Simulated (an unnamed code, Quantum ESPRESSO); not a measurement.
# BaZrO3 (Pm-3m): third-order response, part 2 of 3

Aim: Raman and infrared lines of BaZrO3 (Pm-3m).

Quantum ESPRESSO 8.0 development, patched; DFT LDA, scalar-relativistic, plane waves, PseudoDojo norm-conserving pseudopotentials.

So far. Step 2 (A first look): A gap of 3.1 eV opens on this mesh, so the crystal is taken as an insulator; the start stands at -5.6 GPa. Step 4 (Ground state): The cell stands at -0.23 GPa, close enough for stiff modes, while soft ones can move. The relaxed cell has a = 4.145 Å (conventional setting).

### 5. Zone-centre response

At q = 0 one unit cell holds all displacements; symmetry groups them into irreducible representations that are solved one by one. The response to a field gives ε∞ and the Born charges, which polar modes need. Third-order response adds the Raman tensors.

The input, ph.in:

```
phonons
&inputph
   prefix = 'x'
   outdir = './tmp'
   fildyn = 'g.dyn'
   tr2_ph = 1.0d-18
   epsil = .true.
   lraman = .true.
   elop = .true.
/
0.000000000 0.000000000 0.000000000
```

On the command line:

```console
> OMP_NUM_THREADS=1 mpirun -n 8 ph.x -nk 8 -in ph.in > ph.out
```

What it wrote:

```text
[banners, grids, parts of the stress and lines that vanish by symmetry left out]
[banner, memory and clock lines left out]
Program PHONON v.8.0dev

[...]
(   1q-points):
[...]
Exchange-correlation= PW
                           (   1   4   0   0   0   0   0)
[...]
the core charge is negative in places, so it is not converged at this ecutrho. Check the frequencies against ecutrho: with narrow cores they can be off by tens of cm-1
[...]
kinetic-energy cut-off    =      72.0000  Ry
     charge density cut-off    =     288.0000  Ry
     convergence threshold     =      1.0E-18
[...]
Exchange-correlation= PW
                           (   1   4   0   0   0   0   0)
[...]
q = (   0.0000000   0.0000000   0.0000000 )
     49 Sym.Ops. (with q -> -q+G )
     G cutoff =  447.6523  (  39607 G-vectors)     FFT grid: ( 45, 45, 45)
     number of k points=    20
[...]
Mode symmetry, O_h (m-3m)  point group:
[...]
Dielectric constant
[...]
End of electric fields calculation
          Dielectric constant in cartesian axis
          (       4.902172261       0.000000000       0.000000000 )
          (       0.000000000       4.902172261       0.000000000 )
          (       0.000000000       0.000000000       4.902172261 )
          Effective charges (d Force / dE) in cartesian axis without acoustic sum rule applied (asr)
           atom    1  Ba    Mean Z*:        2.73706
      Ex  (        2.73706        0.00000        0.00000 )
      Ey  (        0.00000        2.73706        0.00000 )
      Ez  (        0.00000        0.00000        2.73706 )
           atom    2  Zr    Mean Z*:        6.11456
      Ex  (        6.11456        0.00000        0.00000 )
      Ey  (        0.00000        6.11456        0.00000 )
      Ez  (        0.00000        0.00000        6.11456 )
           atom    3  O     Mean Z*:       -2.95411
      Ex  (       -4.80410        0.00000        0.00000 )
      Ey  (        0.00000       -2.02912        0.00000 )
      Ez  (        0.00000        0.00000       -2.02912 )
           atom    4  O     Mean Z*:       -2.95411
      Ex  (       -2.02912        0.00000        0.00000 )
      Ey  (        0.00000       -4.80410        0.00000 )
      Ez  (        0.00000        0.00000       -2.02912 )
           atom    5  O     Mean Z*:       -2.95411
      Ex  (       -2.02912        0.00000        0.00000 )
      Ey  (        0.00000       -2.02912        0.00000 )
      Ez  (        0.00000        0.00000       -4.80410 )
          Effective charges Sum: Mean:       -0.01072
[...]
Effective charges (d Force / dE) in cartesian axis with asr applied:
           atom    1  Ba    Mean Z*:        2.73920
[...]
atom    2  Zr    Mean Z*:        6.11671
[...]
atom    3  O     Mean Z*:       -2.95197
[...]
atom    4  O     Mean Z*:       -2.95197
[...]
atom    5  O     Mean Z*:       -2.95197
[...]
Dielectric constant from finite-differences
          (       4.902138870       0.000000000       0.000000000 )
          (       0.000000000       4.902138870       0.000000000 )
          (       0.000000000       0.000000000       4.902138870 )
[...]
(       0.000000000       0.000000000       0.000000000 )
          (       0.000000000       0.000000000      -0.000000000 )
          (       0.000000000       0.000000000       0.000000000 )
          (       0.000000000       0.000000000       0.000000000 )
          (       0.000000000       0.000000000       0.000000000 )
          (      -0.000000000       0.000000000       0.000000000 )
          (       0.000000000       0.000000000       0.000000000 )
          (       0.000000000       0.000000000       0.000000000 )
[...]
(       0.000000000       0.000000000       0.000000000 )
          (       0.000000000       0.000000000       0.000000000 )
          (       0.000000000       0.000000000       0.000000000 )
          (       0.000000000       0.000000000       0.000000000 )
          (       0.000000000       0.000000000       0.000000000 )
[...]
Representation #   1 modes #   1   2   3
[...]
End of self-consistent calculation
     Convergence has been achieved
     Representation #   2 modes #   4   5   6
[...]
End of self-consistent calculation
     Convergence has been achieved
     Representation #   3 modes #   7   8   9
[...]
End of self-consistent calculation
     Convergence has been achieved
     Representation #   4 modes #  10  11  12
[...]
End of self-consistent calculation
     Convergence has been achieved
     Representation #   5 modes #  13  14  15
[...]
End of self-consistent calculation
     Convergence has been achieved
[...]
Dielectric constant in cartesian axis
          (       4.902172261       0.000000000       0.000000000 )
          (       0.000000000       4.902172261       0.000000000 )
          (       0.000000000       0.000000000       4.902172261 )
          Effective charges (d Force / dE) in cartesian axis without acoustic sum rule applied (asr)
           atom    1  Ba    Mean Z*:        2.73706
      Ex  (        2.73706        0.00000        0.00000 )
      Ey  (        0.00000        2.73706        0.00000 )
      Ez  (        0.00000        0.00000        2.73706 )
           atom    2  Zr    Mean Z*:        6.11456
      Ex  (        6.11456        0.00000        0.00000 )
      Ey  (        0.00000        6.11456        0.00000 )
      Ez  (        0.00000        0.00000        6.11456 )
           atom    3  O     Mean Z*:       -2.95411
      Ex  (       -4.80410        0.00000        0.00000 )
      Ey  (        0.00000       -2.02912        0.00000 )
      Ez  (        0.00000        0.00000       -2.02912 )
           atom    4  O     Mean Z*:       -2.95411
      Ex  (       -2.02912        0.00000        0.00000 )
      Ey  (        0.00000       -4.80410        0.00000 )
      Ez  (        0.00000        0.00000       -2.02912 )
           atom    5  O     Mean Z*:       -2.95411
      Ex  (       -2.02912        0.00000        0.00000 )
      Ey  (        0.00000       -2.02912        0.00000 )
      Ez  (        0.00000        0.00000       -4.80410 )
          Effective charges Sum: Mean:       -0.01072
[...]
Effective charges (d Force / dE) in cartesian axis with asr applied:
           atom    1  Ba    Mean Z*:        2.73920
[...]
atom    2  Zr    Mean Z*:        6.11671
[...]
atom    3  O     Mean Z*:       -2.95197
[...]
atom    4  O     Mean Z*:       -2.95197
[...]
atom    5  O     Mean Z*:       -2.95197
[...]
q = (    0.000000000   0.000000000   0.000000000 )
[...]
freq (    1) =       0.029509 [THz] =       0.984313 [cm-1]
     freq (    2) =       0.029509 [THz] =       0.984313 [cm-1]
     freq (    3) =       0.029509 [THz] =       0.984313 [cm-1]
     freq (    4) =       2.959502 [THz] =      98.718365 [cm-1]
     freq (    5) =       2.959502 [THz] =      98.718365 [cm-1]
     freq (    6) =       2.959502 [THz] =      98.718365 [cm-1]
     freq (    7) =       5.155617 [THz] =     171.972855 [cm-1]
     freq (    8) =       5.155617 [THz] =     171.972855 [cm-1]
     freq (    9) =       5.155617 [THz] =     171.972855 [cm-1]
     freq (   10) =       5.820234 [THz] =     194.142112 [cm-1]
     freq (   11) =       5.820234 [THz] =     194.142112 [cm-1]
     freq (   12) =       5.820234 [THz] =     194.142112 [cm-1]
     freq (   13) =      15.862930 [THz] =     529.130394 [cm-1]
     freq (   14) =      15.862930 [THz] =     529.130394 [cm-1]
     freq (   15) =      15.862930 [THz] =     529.130394 [cm-1]
[...]
Mode symmetry, O_h (m-3m)  point group:
     freq (   1-   3) =          1.0  [cm-1]   --> T_1u G_15  G_4- I
     freq (   4-   6) =         98.7  [cm-1]   --> T_1u G_15  G_4- I
     freq (   7-   9) =        172.0  [cm-1]   --> T_2u G_25  G_5-
     freq (  10-  12) =        194.1  [cm-1]   --> T_1u G_15  G_4- I
     freq (  13-  15) =        529.1  [cm-1]   --> T_1u G_15  G_4- I
```

This step gave:

```yaml
miss_of_the_charge_sum_rule: 0.01072 e
largest_acoustic_frequency_at_the_zone_centre_before_the_sum_rule: 0.98 cm⁻¹
highest_optical_zone_centre_mode_no_lo_to_term: 529.1 cm⁻¹
lowest_optical_zone_centre_mode: 98.72 cm⁻¹
mean_high_frequency_dielectric_constant: 4.902
largest_born_charge_in_size_third_of_the_trace: 6.115 e
```

Born charge (rows field, columns displacement), before the sum rule (e), principal values of the symmetric part by kind of site:

```csv
atom,atoms with these values,low,middle,high,mean
Ba1,1,2.74,2.74,2.74,2.74
Zr2,1,6.11,6.11,6.11,6.11
O3,3,-4.80,-2.03,-2.03,-2.95
```

In full for Zr2:

```
6.11 0.00 0.00
0.00 6.11 0.00
0.00 0.00 6.11
```

High-frequency dielectric tensor:

```
4.90 0.00 0.00
0.00 4.90 0.00
0.00 0.00 4.90
```

The acoustic modes at Γ come out as far as 1.0 cm⁻¹ from zero, where they should vanish, a small numerical error; the Born charges miss their sum rule by 0.011 e, which is good.

### 6. Modes with the sum rule

A rigid shift of the crystal must cost nothing, but grids and finite bases break this; the acoustic sum rule is imposed before the matrix is diagonalised again. With Born charges the intensities follow, and the static dielectric tensor.

The input, dynmat.in:

```
&input
   fildyn = 'g.dyn'
   asr = 'simple'
   fileig = 'dynmat.eig'
   lperm = .true.
/
```

On the command line:

```console
> dynmat.x -in dynmat.in > dynmat.out
```

What it wrote:

```text
[banner, memory and clock lines left out]
Program DYNMAT v.8.0dev

     Reading Dynamical Matrix from file g.dyn
     ...Force constants read
     ...epsilon and Z* read
     ...Raman cross sections read
     A direction for q was not specified:TO-LO splitting will be absent

     Polarizability (A^3 units)
     multiply by 0.434646 for Clausius-Mossotti correction (not under assume_isolated = 'mt')
        22.118826    0.000000    0.000000
         0.000000   22.118826    0.000000
         0.000000    0.000000   22.118826

     IR activities are in (D/A)^2/amu units

# mode   [cm-1]    [THz]      IR
    1     -0.00   -0.0000    0.0000
    2     -0.00   -0.0000    0.0000
    3      0.00    0.0000    0.0000
    4     98.71    2.9591   12.9415
    5     98.71    2.9591   12.9415
    6     98.71    2.9591   12.9415
    7    171.96    5.1551    0.0000
    8    171.96    5.1551    0.0000
    9    171.96    5.1551    0.0000
   10    194.14    5.8200   20.4021
   11    194.14    5.8200   20.4021
   12    194.14    5.8200   20.4021
   13    529.13   15.8630   22.4803
   14    529.13   15.8630   22.4803
   15    529.13   15.8630   22.4803

Electronic dielectric permittivity tensor (relative, adimensional)
         4.902172    0.000000    0.000000
         0.000000    4.902172    0.000000
         0.000000    0.000000    4.902172

 ... with zone-center polar mode contributions
        63.288279   -0.000000    0.000000
        -0.000000   63.288279    0.000000
         0.000000    0.000000   63.288279

[end of the log left out, with the tail of the file of modes that dynmat.x writes under the same name]
```

This step gave:

```
lowest optical zone-centre mode : 98.71 cm⁻¹
mean static dielectric constant : 63.29
```

Unit eigenvectors of the mass-weighted matrix after the sum rule; no LO-TO term. The modes at Γ (shares of kinetic energy by element, %):

```csv
mode,frequency (cm⁻¹),symmetry,Ba %,Zr %,O %
1,0.0,acoustic,50,33,17
2,0.0,acoustic,50,33,17
3,0.0,acoustic,50,33,17
4,98.7,T1u,42,9,50
5,98.7,T1u,42,9,50
6,98.7,T1u,42,9,50
7,172.0,T2u,0,0,100
8,172.0,T2u,0,0,100
9,172.0,T2u,0,0,100
10,194.1,T1u,9,56,36
11,194.1,T1u,9,56,36
12,194.1,T1u,9,56,36
13,529.1,T1u,0,3,97
14,529.1,T1u,0,3,97
15,529.1,T1u,0,3,97
```

Displacements in mode 6 (98.7 cm⁻¹), the largest set to 1:
```
Ba1  0.00  0.00  0.48
Zr2  0.00  0.00 -0.27
O3   0.00  0.01 -1.00
O4   0.01  0.00 -1.00
O5   0.01  0.01 -0.58
```

Displacements in mode 10 (194.1 cm⁻¹), the largest set to 1:
```
Ba1 -0.03 -0.02 -0.24
Zr2  0.08  0.05  0.75
O3  -0.02 -0.07 -1.00
O4  -0.11 -0.01 -1.00
O5  -0.11 -0.07 -0.21
```

Degenerate modes summed, no LO-TO term. Lines of the infrared spectrum (strongest = 100):

```csv
position (cm⁻¹),lines merged,label,"IR intensity, relative"
99,3,T1u,58
172,3,T2u,0.0
194,3,T1u,91
529,3,T1u,100
```

Static dielectric tensor (ions relaxed, fixed cell):

```
63.29  0.00  0.00
 0.00 63.29  0.00
 0.00  0.00 63.29
```

The rule moves no optical mode by more than 0.1 cm⁻¹.

### 7. Sum rules set otherwise: a sum rule for molecules or wires on a crystal

This rule also removes rotations, which suits wires and not a crystal; it is tried to see the harm.

The input, dynmat.in:

```
&input
   fildyn = 'g.dyn'
   asr = 'one-dim'
   fileig = 'dynmat.eig'
   lperm = .true.
/
```

On the command line:

```console
> dynmat.x -in dynmat.in > dynmat.out
```

What it wrote:

```text
[banner, memory and clock lines left out]
Program DYNMAT v.8.0dev

     Reading Dynamical Matrix from file g.dyn
     ...Force constants read
     ...epsilon and Z* read
     ...Raman cross sections read
asr rotation axis in 1D system=    3
     Acoustic Sum Rule: || Z*(ASR) - Z*(orig)|| =    8.304083E-03
     Acoustic Sum Rule: ||dyn(ASR) - dyn(orig)||=    1.718446E-01
     Message from routine dynmat:
     WARNING: the charges keep any dipole. Ignore the strengths of the modes set to zero; with q typed a rigid rotation may get a frequency
     A direction for q was not specified:TO-LO splitting will be absent

     Polarizability (A^3 units)
     multiply by 0.434646 for Clausius-Mossotti correction (not under assume_isolated = 'mt')
        22.118826    0.000000    0.000000
         0.000000   22.118826    0.000000
         0.000000    0.000000   22.118826

     IR activities are in (D/A)^2/amu units

# mode   [cm-1]    [THz]      IR
    1     -0.00   -0.0000    0.0030
    2     -0.00   -0.0000    0.1412
    3      0.00    0.0000    0.0045
    4      0.00    0.0000    0.0226
    5     98.71    2.9594   12.9403
    6     98.71    2.9594   12.9403
    7    122.52    3.6730   22.0423
    8    171.97    5.1556    0.0000
    9    171.97    5.1556    0.0000
   10    194.14    5.8202   20.4035
   11    194.14    5.8202   20.4035
   12    236.82    7.0998    9.4843
   13    494.92   14.8373   24.1261
   14    529.13   15.8630   22.4801
   15    529.13   15.8630   22.4801

Electronic dielectric permittivity tensor (relative, adimensional)
         4.902172    0.000000    0.000000
         0.000000    4.902172    0.000000
         0.000000    0.000000    4.902172

 ... with zone-center polar mode contributions
        60.080184    3.197963    0.000000
         3.197963   60.080184   -0.000000
         0.000000   -0.000000   63.278147

[end of the log left out, with the tail of the file of modes that dynmat.x writes under the same name]
```

The program raised no error, yet the settings are not those of a careful run.

The fault: a sum rule for molecules or wires on a crystal; 1 optical mode is projected out to zero frequency, as if it were a rotation, and the static dielectric tensor is spoilt.

For a crystal the rule has to be 'simple' or 'crystal'.

Zone-centre frequencies as printed; negative means imaginary. Modes:

```csv
mode,frequency (cm⁻¹)
1,0
2,0
3,0
4,0
5,98.71
6,98.71
7,122.5
8,172
9,172
10,194.1
11,194.1
12,236.8
13,494.9
14,529.1
15,529.1
```

### 8. Sum rules set otherwise (asr crystal)

The rule can be imposed in more than one way; the choices should agree where the raw error is small.

The input, dynmat.in:

```
&input
   fildyn = 'g.dyn'
   asr = 'crystal'
   fileig = 'dynmat.eig'
   lperm = .true.
/
```

On the command line:

```console
> dynmat.x -in dynmat.in > dynmat.out
```

What it wrote:

```text
[banner, memory and clock lines left out]
Program DYNMAT v.8.0dev

     Reading Dynamical Matrix from file g.dyn
     ...Force constants read
     ...epsilon and Z* read
     ...Raman cross sections read
     Acoustic Sum Rule: || Z*(ASR) - Z*(orig)|| =    8.304083E-03
     Acoustic Sum Rule: ||dyn(ASR) - dyn(orig)||=    1.352326E-05
     A direction for q was not specified:TO-LO splitting will be absent

     Polarizability (A^3 units)
     multiply by 0.434646 for Clausius-Mossotti correction (not under assume_isolated = 'mt')
        22.118826    0.000000    0.000000
         0.000000   22.118826    0.000000
         0.000000    0.000000   22.118826

     IR activities are in (D/A)^2/amu units

# mode   [cm-1]    [THz]      IR
    1     -0.00   -0.0000    0.0000
    2     -0.00   -0.0000    0.0000
    3      0.00    0.0000    0.0000
    4     98.71    2.9594   12.9403
    5     98.71    2.9594   12.9403
    6     98.71    2.9594   12.9403
    7    171.97    5.1556    0.0000
    8    171.97    5.1556    0.0000
    9    171.97    5.1556    0.0000
   10    194.14    5.8202   20.4035
   11    194.14    5.8202   20.4035
   12    194.14    5.8202   20.4035
   13    529.13   15.8630   22.4801
   14    529.13   15.8630   22.4801
   15    529.13   15.8630   22.4801

Electronic dielectric permittivity tensor (relative, adimensional)
         4.902172    0.000000    0.000000
         0.000000    4.902172    0.000000
         0.000000    0.000000    4.902172

 ... with zone-center polar mode contributions
        63.278147   -0.000000    0.000000
        -0.000000   63.278147   -0.000000
         0.000000   -0.000000   63.278147

[end of the log left out, with the tail of the file of modes that dynmat.x writes under the same name]
```

This step gave:

```yaml
mean_static_dielectric_constant: 63.28
```

Zone-centre frequencies as printed; negative means imaginary. Modes:

```csv
mode,frequency (cm⁻¹)
1,0
2,0
3,0
4,98.71
5,98.71
6,98.71
7,172
8,172
9,172
10,194.1
11,194.1
12,194.1
13,529.1
14,529.1
15,529.1
```

Against the first rule no mode moves by more than 0.1 cm⁻¹.

### 9. The LO-TO splitting (1 0 0)

A longitudinal polar mode sets up a macroscopic field that stiffens it; the term hangs on the direction from which q goes to zero.

The input, dynmat.in:

```
&input
   fildyn = 'g.dyn'
   asr = 'simple'
   fileig = 'dynmat.eig'
   q(1) = 1.0
   q(2) = 0.0
   q(3) = 0.0
/
```

On the command line:

```console
> dynmat.x -in dynmat.in > dynmat.out
```

What it wrote:

```text
[banner, memory and clock lines left out]
Program DYNMAT v.8.0dev

     Reading Dynamical Matrix from file g.dyn
     ...Force constants read
     ...epsilon and Z* read
     ...Raman cross sections read

     Polarizability (A^3 units)
     multiply by 0.434646 for Clausius-Mossotti correction (not under assume_isolated = 'mt')
        22.118826    0.000000    0.000000
         0.000000   22.118826    0.000000
         0.000000    0.000000   22.118826

     IR activities are in (D/A)^2/amu units

# mode   [cm-1]    [THz]      IR
    1     -0.00   -0.0000    0.0000
    2      0.00    0.0000    0.0000
    3      0.00    0.0000    0.0000
    4     98.71    2.9591   12.9415
    5     98.71    2.9591   12.9415
    6    138.83    4.1620    0.1321
    7    171.96    5.1551    0.0000
    8    171.96    5.1551    0.0000
    9    171.96    5.1551    0.0000
   10    194.14    5.8200   20.4021
   11    194.14    5.8200   20.4021
   12    365.48   10.9569    6.5192
   13    529.13   15.8630   22.4803
   14    529.13   15.8630   22.4803
   15    718.01   21.5253   49.1727

[end of the log left out, with the tail of the file of modes that dynmat.x writes under the same name]
```

Numbers from this step:

```
highest mode moved by the LO-TO term : 718.0 cm⁻¹
```

Zone-centre frequencies as printed; negative means imaginary. Modes:

```csv
mode,frequency (cm⁻¹)
1,0
2,0
3,0
4,98.71
5,98.71
6,138.8
7,172
8,172
9,172
10,194.1
11,194.1
12,365.5
13,529.1
14,529.1
15,718
```

The field moves 3 modes; the highest of them now lies at 718 cm⁻¹, where the highest that moved away lay at 529.

[end of part 2 of 3]

[Host names and launcher messages were left out of these logs when they were recorded.]

[Logs are printed without paths, hosts, clocks, repeated set-up lines and the standing remarks that a program may print on its own settings, such as how far it seeks lower states.]

[Hosts, paths, dates, database ids (printed as entryN), source tags and the programs' standing remarks are cut or masked in the printed files.]
